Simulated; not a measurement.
**SnS2 monolayer (2H): modes against uniaxial strain along the armchair direction, normal to a, with the width clamped**

Aim: how do the optical modes of SnS2 monolayer (2H) shift and split under this strain?

Main program and level: unnamed code; DFT PBE, scalar-relativistic, plane waves, PAW; PAW set soft_1.

### Step 1. The structure

The cell holds 3 atoms: 1 Sn and 2 S. Its edges and angles: a = 3.670 Å, b = 3.670 Å, c = 30.000 Å, α = 90.0°, β = 90.0°, γ = 120.0°. Vacuum lies along c. The height across the vacuum is the one that the program set for its solve, not the one typed.

### Step 2. A rough relaxation first

The start is far from rest, so a relaxation with loose tolerances brings it close first. The program lengthens the typed cell of 20.0 Å along the normal to 30.0 Å, as its cut-off of the electrostatics needs, and moves no atom.

input.yaml reads:

```yaml
crystal:
  lattice:
    - [3.67, 0.0, 0.0]
    - [-1.835, 3.17831, 0.0]
    - [0.0, 0.0, 20.0]
  atoms:
    - { symbol: Sn, position: [0.333333, 0.666667, 0.5] }
    - { symbol: S, position: [0.666667, 0.333333, 0.5775] }
    - { symbol: S, position: [0.666667, 0.333333, 0.4225] }
  periodic: [true, true, false]
kpoints:
  mp_grid: { grid: [6, 6, 1] }
hamiltonian:
  xc: pbe
  pseudopotentials: { kind: paw, paw: { folder: soft_1 } }
scf:
  occupations: { method: gaussian, width: 0.1 }
output:
  forces: true
  stress: true
  eigenvalues: true
relax:
  adjacent_minimum: "off"
  f_tol: 0.05
  max_steps: 80
  cell: { stress_2d_tol: 0.02 }
```

On the command line:

```console
dft run input.yaml --threads 4 --pin off --max-ram 16384MiB --backend cpu --events-out ev --progress --plain --runs-dir out
```

Numbers of over 12 decimals in the logs are rounded to 6 here.

Output:

```text
[...]
F+E_penalty+E_count = -7828.68936915 eV   max|allowed force component| = 1.741e-3 eV/Å   (the final SCF, on the basis selected at the relaxed cell)
  cell:  # Å, volume = 339.7359 Å³
    - [3.616136, 0, 0]
    - [-1.808068, 3.131666, 0]
    - [0, 0, 30.0]
  atoms:
    - { symbol: Sn, position: [0.333333, 0.666667, 0.333333] }
    - { symbol: S, position: [0.666667, 0.333333, 0.387185] }
    - { symbol: S, position: [0.666667, 0.333333, 0.279481] }
[key lines of the parts left out:]
SCF converged after 7 iterations
Free energy (F): -7828.689369 eV
Fermi energy:    -6.035925 eV
P = ½ c Tr σ = -0.0037 N/m
```

Wall time 11 s (4 threads of Arm Neoverse V1, shared host); peak memory 0.55 GiB; 42 s of CPU time.

The steps of the relaxation:

| step | energy less that of the first step (eV) | largest force component (eV/Å) | volume (Å³) |
| --- | --- | --- | --- |
| 1 | 0.0000 | 0.9538 | 349.93 |
| 2 | 0.1368 | 1.5252 | 337.37 |
| 3 | -0.0695 | 0.1926 | 342.63 |
| 4 | -0.0729 | 0.0449 | 341.60 |
| 5 | -0.0736 | 0.0082 | 340.07 |
| 6 | -0.0736 | 0.0017 | 339.74 |
| 7* | -0.0735 | 0.0017 | 339.74 |

Relaxation steps marked * repeat the geometry before them on a plane-wave basis chosen anew for their cell, so energy and pressure can jump there. Relaxation step 2 was tried and not accepted.

Forces are held to the 12 operations that the run works with; a distortion that breaks them can't arise in this run.

| cell as run | before | after | change |
| --- | --- | --- | --- |
| a (Å) | 3.670 | 3.616 | -1.5 % |
| b (Å) | 3.670 | 3.616 | -1.5 % |

The atoms that moved most (Å, along periodic axes as changes of fractional coordinates times the final cell, across vacuum about the mean position):

| atom | dx | dy | dz | length |
| --- | --- | --- | --- | --- |
| S2 | 0.000 | 0.000 | 0.066 | 0.066 |
| S3 | 0.000 | 0.000 | -0.066 | 0.066 |

Final coordinates:

```xyz
3
Lattice="3.6161 0.0000 0.0000 -1.8081 3.1317 0.0000 0.0000 0.0000 30.0000" Properties=species:S:1:pos:R:3
Sn    0.0000    2.0878   10.0000
S     1.8081    1.0439   11.6156
S     1.8081    1.0439    8.3844
```

This step gave:

| Item | Value |
| --- | --- |
| gap on the k-mesh | 0.7806 eV |
| area per atom | 3.775 Å² |

The relaxation ends with a largest force component of 0.0017 eV/Å.

### Step 3. Bringing the structure to rest

The cell and atoms are relaxed, since residual forces and stress would shift the frequencies.

input.yaml reads:

```yaml
crystal:
  lattice:
    - [3.6161360097, 0.0, 0.0]
    - [-1.8080680049, 3.1316656479, 0.0]
    - [0.0, 0.0, 30.0]
  atoms:
    - { symbol: Sn, position: [0.3333333333, 0.6666666667, 0.3333333333] }
    - { symbol: S, position: [0.6666666667, 0.3333333333, 0.3871853485] }
    - { symbol: S, position: [0.6666666667, 0.3333333333, 0.2794813181] }
  periodic: [true, true, false]
kpoints:
  mp_grid: { grid: [9, 9, 1] }
hamiltonian:
  xc: pbe
  pseudopotentials: { kind: paw, paw: { folder: soft_1 } }
scf:
  occupations: { method: gaussian, width: 0.02 }
output:
  forces: true
  stress: true
  eigenvalues: true
  write_density: true
  write_potential: true
  elf: true
  volumetric_format: npy
relax:
  adjacent_minimum: "off"
  f_tol: 0.005
  max_steps: 80
  cell: { stress_2d_tol: 0.02 }
```

Output:

```text
[...]
Crystal: 3 atoms, lattice volume = 339.736 Å³
Basis set: ecut = 420 eV, 6569 PW (Γ), exchange–correlation on 50×50×432 points (8 copies of the dense FFT grid, shifted against one another)
Bands: 17, of which v1, the nominal top of the filled ones, is band 13 counted from 1 (12 counted from 0)
Symmetry: 12 space group operations
[...]
k-points: 12 of 81 (time reversal used)
[...]
SCF iter   1: F=—  HF=-7829.348833 eV  |F-HF|=—  |Δ(HF+E_count)|=         —  Δρ=1.87e-2  dr2=2.27e0  ethr=3.10e-3  ⟨swp⟩=17.1  Hψ=2217  notcnv=0
[...]
SCF iter   9: F=-7828.700754 eV  HF=-7828.700754 eV  |F-HF|=5.73e-8  |Δ(HF+E_count)|=   2.82e-7  Δρ=3.87e-6  dr2=4.68e-8  ethr=3.85e-10  ⟨swp⟩=19.1  Hψ=2453  notcnv=0
SCF 1 converged in 9 iterations: F = -7828.700754 eV  dr2 = 4.68e-8
[...]
relax step   1: F+E_penalty+E_count = -7828.70075358 eV  Δ(F+E_penalty+E_count) = +0.000e0 eV  max|allowed force component| = 1.555e-3 eV/Å  Δτ_max = 0.0000 Å  P = -0.045 N/m  Ω = 339.736 Å³  fix = [c, alpha, beta]  reactions: c -0.000 N/m  (9 SCF iters, dr2 threshold 1.00e-7 eV, accepted)
Crystal: 3 atoms, lattice volume = 339.332 Å³
[...]
SCF iter   6: F=-7828.700748 eV  HF=-7828.700748 eV  |F-HF|=3.38e-10  |Δ(HF+E_count)|=  7.78e-10  Δρ=2.94e-7  dr2=3.47e-10  ethr=1.11e-11  ⟨swp⟩=14.2  Hψ=1856  notcnv=0
SCF 2 converged in 6 iterations: F = -7828.700748 eV  dr2 = 3.47e-10
relax step   2: F+E_penalty+E_count = -7828.70074841 eV  Δ(F+E_penalty+E_count) = +5.173e-6 eV  max|allowed force component| = 1.787e-2 eV/Å  Δτ_max = 0.0015 Å  P = +0.012 N/m  Ω = 339.332 Å³  energy of the carried Pulay correction = +6.098e-6 eV  fix = [c, alpha, beta]  (6 SCF iters, dr2 threshold 2.87e-9 eV, rejected (line search))
Crystal: 3 atoms, lattice volume = 339.540 Å³
[...]
SCF iter   7: F=-7828.700769 eV  HF=-7828.700769 eV  |F-HF|=2.00e-11  |Δ(HF+E_count)|=  9.09e-13  Δρ=1.79e-8  dr2=1.40e-12  ethr=1.00e-12  ⟨swp⟩=11.9  Hψ=1624  notcnv=0
SCF 3 converged in 7 iterations: F = -7828.700769 eV  dr2 = 1.40e-12
relax step   3: F+E_penalty+E_count = -7828.70076869 eV  Δ(F+E_penalty+E_count) = -1.510e-5 eV  max|allowed force component| = 1.504e-3 eV/Å  Δτ_max = 0.0001 Å  P = -0.013 N/m  Ω = 339.540 Å³  energy of the carried Pulay correction = +2.956e-6 eV  fix = [c, alpha, beta]  reactions: c -0.000 N/m  (7 SCF iters, accepted)
[...]
SCF iter  11: F=-7828.700766 eV  HF=-7828.700766 eV  |F-HF|=2.73e-11  |Δ(HF+E_count)|=  4.55e-12  Δρ=1.04e-8  dr2=1.07e-12  ethr=1.00e-12  ⟨swp⟩=6.8  Hψ=901  notcnv=0
SCF 4 converged in 11 iterations: F = -7828.700766 eV  dr2 = 1.07e-12
relax step   4: F+E_penalty+E_count = -7828.70076572 eV  Δ(F+E_penalty+E_count) = +2.966e-6 eV  max|allowed force component| = 1.504e-3 eV/Å  Δτ_max = 0.0000 Å  P = -0.013 N/m  Ω = 339.540 Å³  fix = [c, alpha, beta]  reactions: c -0.000 N/m  stress off target by 1.30e-2 N/m on what of the cell is left free  SCF on the basis re-selected at this cell (its energy is not comparable with the rows above)  (11 SCF iters)
[...]
SCF converged after 11 iterations
Free energy (F): -7828.700766 eV
[...]
Internal energy: -7828.700766 eV  (E = F + TS)
E sigma→0 (E₀):  -7828.700766 eV
Fermi energy:    -6.001108 eV
[...]
--- Forces (eV/Å), atoms counted from 1 ---
  atom   1  Sn    -0.00000000    -0.00000000    -0.00000000
  atom   2  S      0.00000000    -0.00000000     0.00150418
  atom   3  S      0.00000000    -0.00000000    -0.00150418
  max |Σ_I F_I| component: 1.11e-16 eV/Å
--- 2D stress c σ (N/m, compression-positive) ---
       -0.013035       0.000000       0.000000
        0.000000      -0.013035      -0.000000
        0.000000      -0.000000      -0.000000
  P = ½ c Tr σ = -0.0130 N/m
--- Band table (eV; the first three rows and the last of 12) ---
  k-point 0: bands = [... 9 lower, -7.1950, -7.1950, -6.4276, -6.4276, -5.3309, -1.8523, -1.3877, -1.3877]
  k-point 1: bands = [... 9 lower, -7.8287, -7.4165, -6.9874, -6.5098, -4.7394, -1.9434, -1.2907, -1.1397]
  k-point 2: bands = [... 9 lower, -8.4812, -7.8972, -7.2969, -6.7046, -4.5510, -2.6626, -0.7517, -0.7318]
  k-point 11: bands = [... 9 lower, -9.9444, -9.5569, -8.5772, -6.5753, -4.8069, -3.4659, 0.2633, 0.5294]
--- Relaxed structure (3 steps of the walk, 2 accepted, 1 SCFs on fresh bases) ---
[...]
cell:  # Å, volume = 339.5400 Å³
    - [3.615093, 2.885913993813476e-11, 0]
    - [-1.807547, 3.130763, 0]
    - [0, 0, 30.0]
  atoms:
    - { symbol: Sn, position: [0.333333, 0.666667, 0.333333] }
    - { symbol: S, position: [0.666667, 0.333333, 0.387189] }
    - { symbol: S, position: [0.666667, 0.333333, 0.279478] }
```

Elapsed: 12 s, on 4 threads; peak memory 0.58 GiB.

Little changed from the start: no atom moved by 0.005 Å and no cell edge by 0.1 %.

Numbers from this step:

```yaml
gap_on_the_k_mesh: 0.8536 eV
area_per_atom: 3.773 Å²
```

Electrostatic potential energy in the ac plane at fractional y = 0.333, with atoms of S within 0.2 Å of it. With pseudopotentials it is smooth inside the atoms' cores, unlike the true potential.

Ten even steps from '_' (-31 eV) to '@' (0 eV), each cell a mean:
```
@@@@@@@@@@@@@@@@@@@@@@@@@@@@
@@@@@@@@@@@@@@@@@@@@@@@@@@@@
@@@@@@@@@@@@@@@@@@@@@@@@@@@@
@@@@@@@@@@@@@@@@@@@@@@@@@@@@
@@@@@@@@@@@@@@@@@@@@@@@@@@@@
@@@@@@@@@@@@@@@@@@@@@@@@@@@@
@@@@@@@@@@@@@@@@@@@@@@@@@@@@
@@@@@@@@@@@@@@@@@@@@@@@@@@@@
@@@@@@@@@@@@@@@@@@@@@@@@@@@@
@@@@@@@@@@@@@@@@@@@@@@@@@@@@
@@@@@@@@@@@@@@@@@@@@@@@@@@@@
@@@@@@@@@@@@@@@@@@@@@@@@@@@@
@@@@@@@@@@@@@@@@@@@@@@@@@@@@
@@@@@@@@@@@@@@@@%%%%%%@@@@@@
%%@@@@@@%%##==..________--**
##**++****####**++++++**####
####****######++======++**##
%%@@@@@@@@%%++::..____..--##
@@@@@@@@@@@@@@@@@@@@@@@@@@@@
@@@@@@@@@@@@@@@@@@@@@@@@@@@@
@@@@@@@@@@@@@@@@@@@@@@@@@@@@
@@@@@@@@@@@@@@@@@@@@@@@@@@@@
@@@@@@@@@@@@@@@@@@@@@@@@@@@@
@@@@@@@@@@@@@@@@@@@@@@@@@@@@
```
Columns run along a (3.6 Å; values clipped at the 3rd and 97th percentile), rows up along c (30.0 Å). Atoms in or near the plane, at fractional coordinates: S at (0.67, 0.39), S at (0.67, 0.28).

ELF in the ac plane at fractional y = 0.333, with atoms of S within 0.2 Å of it. It is the smooth field of the valence electrons, not physical close to the nuclei.

Ten even steps from '0' (0.00) to '9' (0.84), each cell a mean:
```
00000000000000
00000000000000
00000000000000
00000000000000
00000000000000
00000000000000
00000000000000
00000000000000
00000000000000
00000000000000
00000000000000
00000000000000
00000001111100
20001478999875
62115899544899
33223455555555
43224577655676
62014899655899
10001357888764
00000000011000
00000000000000
00000000000000
00000000000000
00000000000000
```
Columns run along a (3.6 Å), rows up along c (30.0 Å). Atoms in or near the plane, at fractional coordinates: S at (0.67, 0.39), S at (0.67, 0.28).

Valence density in the ac plane at fractional y = 0.333, with atoms of S within 0.2 Å of it. It is the smooth field of the valence electrons, not physical close to the nuclei.

Values in units of 1e-1 e/Å³, 24 rows by 14 columns, each cell a mean:
```
0.0 0.0 0.0 0.0 0.0 0.0 0.0 0.0 0.0 0.0 0.0 0.0 0.0 0.0
0.0 0.0 0.0 0.0 0.0 0.0 0.0 0.0 0.0 0.0 0.0 0.0 0.0 0.0
0.0 0.0 0.0 0.0 0.0 0.0 0.0 0.0 0.0 0.0 0.0 0.0 0.0 0.0
0.0 0.0 0.0 0.0 0.0 0.0 0.0 0.0 0.0 0.0 0.0 0.0 0.0 0.0
0.0 0.0 0.0 0.0 0.0 0.0 0.0 0.0 0.0 0.0 0.0 0.0 0.0 0.0
0.0 0.0 0.0 0.0 0.0 0.0 0.0 0.0 0.0 0.0 0.0 0.0 0.0 0.0
0.0 0.0 0.0 0.0 0.0 0.0 0.0 0.0 0.0 0.0 0.0 0.0 0.0 0.0
0.0 0.0 0.0 0.0 0.0 0.0 0.0 0.0 0.0 0.0 0.0 0.0 0.0 0.0
0.0 0.0 0.0 0.0 0.0 0.0 0.0 0.0 0.0 0.0 0.0 0.0 0.0 0.0
0.0 0.0 0.0 0.0 0.0 0.0 0.0 0.0 0.0 0.0 0.0 0.0 0.0 0.0
0.0 0.0 0.0 0.0 0.0 0.0 0.0 0.0 0.0 0.0 0.0 0.0 0.0 0.0
0.0 0.0 0.0 0.0 0.0 0.0 0.0 0.0 0.0 0.0 0.0 0.0 0.0 0.0
0.0 0.0 0.0 0.0 0.0 0.0 0.0 0.0 0.0 0.0 0.0 0.0 0.0 0.0
0.3 0.2 0.1 0.1 0.2 0.4 0.8 1.4 2.0 2.3 2.2 1.6 1.0 0.6
1.9 1.0 0.7 0.9 1.5 3.2 6.5 9.5 9.2 7.4 8.3 9.9 7.9 4.5
2.4 2.4 2.5 2.5 2.4 2.6 3.3 4.2 4.9 5.1 5.1 4.5 3.6 2.8
2.4 2.1 2.1 2.2 2.3 2.9 4.2 5.6 6.3 6.3 6.3 6.0 4.7 3.4
1.6 0.9 0.6 0.7 1.3 2.8 5.8 8.5 8.5 7.2 7.9 9.0 7.0 3.9
0.2 0.1 0.1 0.1 0.1 0.3 0.5 0.7 1.0 1.2 1.1 0.8 0.6 0.3
0.0 0.0 0.0 0.0 0.0 0.0 0.0 0.0 0.0 0.0 0.0 0.0 0.0 0.0
0.0 0.0 0.0 0.0 0.0 0.0 0.0 0.0 0.0 0.0 0.0 0.0 0.0 0.0
0.0 0.0 0.0 0.0 0.0 0.0 0.0 0.0 0.0 0.0 0.0 0.0 0.0 0.0
0.0 0.0 0.0 0.0 0.0 0.0 0.0 0.0 0.0 0.0 0.0 0.0 0.0 0.0
0.0 0.0 0.0 0.0 0.0 0.0 0.0 0.0 0.0 0.0 0.0 0.0 0.0 0.0
```
Columns run along a (3.6 Å), rows up along c (30.0 Å). Atoms in or near the plane, at fractional coordinates: S at (0.67, 0.39), S at (0.67, 0.28).

(Part 1 of 3 ends here.)

[Logs are printed without paths, hosts, clocks, repeated set-up lines and the standing remarks that a program may print on its own settings, such as how far it seeks lower states.]

[Hosts, paths, dates, database ids (printed as entryN), source tags and the programs' standing remarks are cut or masked in the printed files.]
